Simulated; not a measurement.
**What other settings do to the phonons of GaSb (model cell, started as NiAs type)**

Which inputs matter for the phonons of GaSb (model cell, started as NiAs type), and which break the run?

Method: DFT r2SCAN, scalar-relativistic, plane waves, PAW; PAW set soft_1.

This is a report of a sequence of runs, with most program output left out.

The structure was built from a prototype and need not be the compound's stable phase.

## 1. Set-up

Symmetry: P6_3/mmc, No. 194, hexagonal system. The conventional cell has a = 3.964 Å, b = 3.964 Å, c = 7.009 Å, α = 90.00°, β = 90.00°, γ = 120.00°. Nearest to Ga lie 6 Sb at 2.88 Å. Nearest to Sb lie 6 Ga at 2.88 Å. Farther neighbours are not listed.

## 2. Zone-centre response

The cell comes from relaxations at this level that are not shown. The zone centre comes first: it holds the modes that light can see, as far as symmetry allows. No field response is asked, since the mesh shows no gap.

Contents of input.yaml:

```yaml
crystal:
  lattice:
    - [3.9636075947, -2.9062e-06, 0.0]
    - [-1.9818012805, 3.4325863207, 0.0]
    - [0.0, 0.0, 7.009069616]
  atoms:
    - { symbol: Ga, position: [0.0, 0.0, 0.0] }
    - { symbol: Ga, position: [0.0, 0.0, 0.5] }
    - { symbol: Sb, position: [0.3333333333, 0.6666666667, 0.25] }
    - { symbol: Sb, position: [0.6666666667, 0.3333333333, 0.75] }
kpoints:
  mp_grid: { grid: [12, 12, 6] }
hamiltonian:
  xc: r2scan
  pseudopotentials: { kind: paw, paw: { folder: soft_1 } }
scf:
  occupations: { method: methfessel_paxton, width: 0.2 }
output:
  eigenvalues: true
phonons:
  method: dfpt
```

The run is started by

```bash
dft run input.yaml --threads 4 --pin off --max-ram 10240MiB --backend cpu --events-out ev --progress --plain --runs-dir out
```

Run time: 6.8 min. Hardware: 4 threads of Arm Neoverse V2, shared host; peak memory 4.1 GiB; 27 min of CPU time.

This step gave:

- volume per atom: 23.84 Å³
- gap on the k-mesh: 0 eV
- sum-rule residual before enforcement: 1.19e-4 eV/Å²
- point group: 6/mmm
- highest optical mode at the zone centre (no LO-TO term): 126.6 cm⁻¹
- lowest optical zone-centre mode: 76.45 cm⁻¹

Patterns of degenerate modes are one choice out of their space. Modes at Γ, with each element's share of the kinetic energy:

```
mode  frequency (cm⁻¹)  symmetry  Ga %  Sb %
   1               0.0  acoustic    36    64
   2               0.0  acoustic    36    64
   3               0.0  acoustic    36    64
   4              76.5       E2g     0   100
   5              76.5       E2g     0   100
   6              88.9       E2u   100     0
   7              88.9       E2u   100     0
   8              98.6       A2u    64    36
   9             105.5       B1g     0   100
  10             117.8       E1u    64    36
  11             117.8       E1u    64    36
  12             126.6       B2u   100     0
```

Displacements in mode 4 (76.5 cm⁻¹), the largest set to 1:
```
Ga1  0.00  0.00  0.00
Ga2  0.00  0.00  0.00
Sb3 -0.70  1.00  0.00
Sb4  0.70 -1.00  0.00
```

Displacements in mode 8 (98.6 cm⁻¹), the largest set to 1:
```
Ga1  0.00  0.00  1.00
Ga2  0.00  0.00  1.00
Sb3  0.00  0.00 -0.57
Sb4  0.00  0.00 -0.57
```

Before it was imposed, the acoustic sum rule was missed by 1.2e-4 eV/Å². Small misses are needed for a sound result but don't prove that mesh and cutoff are converged. The lowest optical mode is real, 76.5 cm⁻¹.

## 3. The dispersion

The mesh has a single point along some directions, so zone-edge points there are not solved. Linear response on a 2×2×1 q mesh gives force constants as far as a supercell of that size would.

input.yaml, as its differences from that of step 2:

```diff
@@ -21 +21,9 @@
   method: dfpt
+  qmesh: [2, 2, 1]
+  temperatures: { t_max: 1000, t_step: 50 }
+  qpath:
+    path:
+      - [[0.0, 0.0, 0.0], [0.5, 0.0, 0.0], [0.33333333, 0.33333333, 0.0], [0.0, 0.0, 0.0], [0.0, 0.0, 0.5], [0.5, 0.0, 0.5], [0.33333333, 0.33333333, 0.5], [0.0, 0.0, 0.5]]
+      - [[0.5, 0.0, 0.5], [0.5, 0.0, 0.0]]
+      - [[0.33333333, 0.33333333, 0.5], [0.33333333, 0.33333333, 0.0]]
+    npoints: 10
```

The job ended after 20 min (4 threads; peak memory 5.2 GiB).

This step gave:

| Property | Result |
| --- | --- |
| lowest mode on the q mesh (acoustic modes at Γ apart) | 31.62 cm⁻¹ |
| highest frequency at a solved wavevector (no LO-TO term at Γ) | 148.9 cm⁻¹ |

Frequencies (cm⁻¹) solved at each irreducible wavevector; negative means imaginary. Frequencies by wavevector, by row:

```
q in reciprocal lattice units  star  mode 1  mode 2  mode 3  mode 4  mode 10  mode 11  mode 12
                        0 0 0     1       0       0       0    76.5    117.8    117.8    126.6
                     0 -0.5 0     3    31.6    41.1    58.9      77    134.1    138.8    148.9
```

Symmetry leaves 2 wavevectors to solve. The lowest mode among them, the acoustic zeros apart, lies at q = (0, -0.5, 0) and is real, 31.6 cm⁻¹.

## 4. Test: a key typed from memory

The change under test: a key typed from memory. Against the base run the input also has no q mesh and a cap on SCF iterations.

This step: DFT r2SCAN, scalar-relativistic, plane waves, PAW.

input.yaml, the sections that differ from step 3:

```yaml
scf:
  occupations: { method: methfessel_paxton, width: 0.2 }
  max_iter: 90
phonons:
  method: dfpt
  dielectrics: [2, 2, 2]
# crystal, kpoints, hamiltonian, output: as in step 3
```

The job ended after 0.02 s (4 threads; peak memory 0.023 GiB).

The input was rejected at the start.

The program's message: “Error: YAML parse error: error: line 23 column 3: unknown field `dielectrics`, expected one of method, supercell, amplitude, qpath, qmesh, interpolated_qmesh, qpoints, eigenvectors, temperatures, dr2_ …”

A key was misspelt on purpose.

## 5. Test: Methfessel-Paxton smearing 0.05 eV

The change under test: Methfessel-Paxton smearing 0.05 eV. Smearing changes how the states near the Fermi level or the gap screen a displacement.

This step: DFT r2SCAN, scalar-relativistic, plane waves, PAW; PAW set soft_1.

input.yaml, the sections that differ from step 4:

```yaml
scf:
  occupations: { method: methfessel_paxton, width: 0.05 }
phonons:
  method: dfpt
  qmesh: [2, 2, 1]
  temperatures: { t_max: 1000, t_step: 50 }
  qpath:
    path:
      - [[0.0, 0.0, 0.0], [0.5, 0.0, 0.0], [0.33333333, 0.33333333, 0.0], [0.0, 0.0, 0.0], [0.0, 0.0, 0.5], [0.5, 0.0, 0.5], [0.33333333, 0.33333333, 0.5], [0.0, 0.0, 0.5]]
      - [[0.5, 0.0, 0.5], [0.5, 0.0, 0.0]]
      - [[0.33333333, 0.33333333, 0.5], [0.33333333, 0.33333333, 0.0]]
    npoints: 10
# crystal, kpoints, hamiltonian, output: as in step 4
```

Run time: 6 min. Hardware: 4 threads; peak memory 4.1 GiB.

The run was cut off at the time limit after its SCF cycle had converged; no result of it is taken.

## 6. Test: shifted k mesh

The change under test: shifted k mesh. A shifted mesh samples other points and can lower the symmetry.

input.yaml, as its differences from that of step 5:

```diff
@@ -11,3 +11,3 @@
 kpoints:
-  mp_grid: { grid: [12, 12, 6] }
+  mp_grid: { grid: [12, 12, 6], shift: [0.5, 0.5, 0.5] }
 hamiltonian:
@@ -16,3 +16,3 @@
 scf:
-  occupations: { method: methfessel_paxton, width: 0.05 }
+  occupations: { method: methfessel_paxton, width: 0.2 }
 output:
```

It took 24 min on 4 threads; peak memory 6 GiB.

The run was cut off at the time limit after its SCF cycle had converged; no result of it is taken.

## 7. What came out

| Property | Result |
| --- | --- |
| highest optical mode at the zone centre (no LO-TO term), base | 127 cm⁻¹ |
| lowest optical zone-centre mode, base | 76.5 cm⁻¹ |

With a key typed from memory the run was refused at the start: a misspelt key. With Methfessel-Paxton smearing 0.05 eV the run was stopped at its time limit after 361 s, which says nothing on the setting. With shifted k mesh the run was stopped at its time limit after 1445 s, which says nothing on the setting. The q mesh is too sparse to interpolate, so only the solved wavevectors are given. With no gap, or one that is small against the smearing, the frequencies hang on the k mesh and the smearing, most of all near Kohn anomalies. Spin-orbit coupling is left out, which can matter for the heavy elements here. A phonon run warned that its eigensolver left some bands unconverged in a pass. The starting cell was built on a prototype and not taken from a measurement, so the phase need not exist. These are harmonic frequencies at zero temperature: anharmonic shifts, linewidths and thermal expansion are left out.

[Logs are printed without paths, hosts, clocks, repeated set-up lines and the standing remarks that a program may print on its own settings, such as how far it seeks lower states.]

[Hosts, paths, dates, database ids (printed as entryN), source tags and the programs' standing remarks are cut or masked in the printed files.]
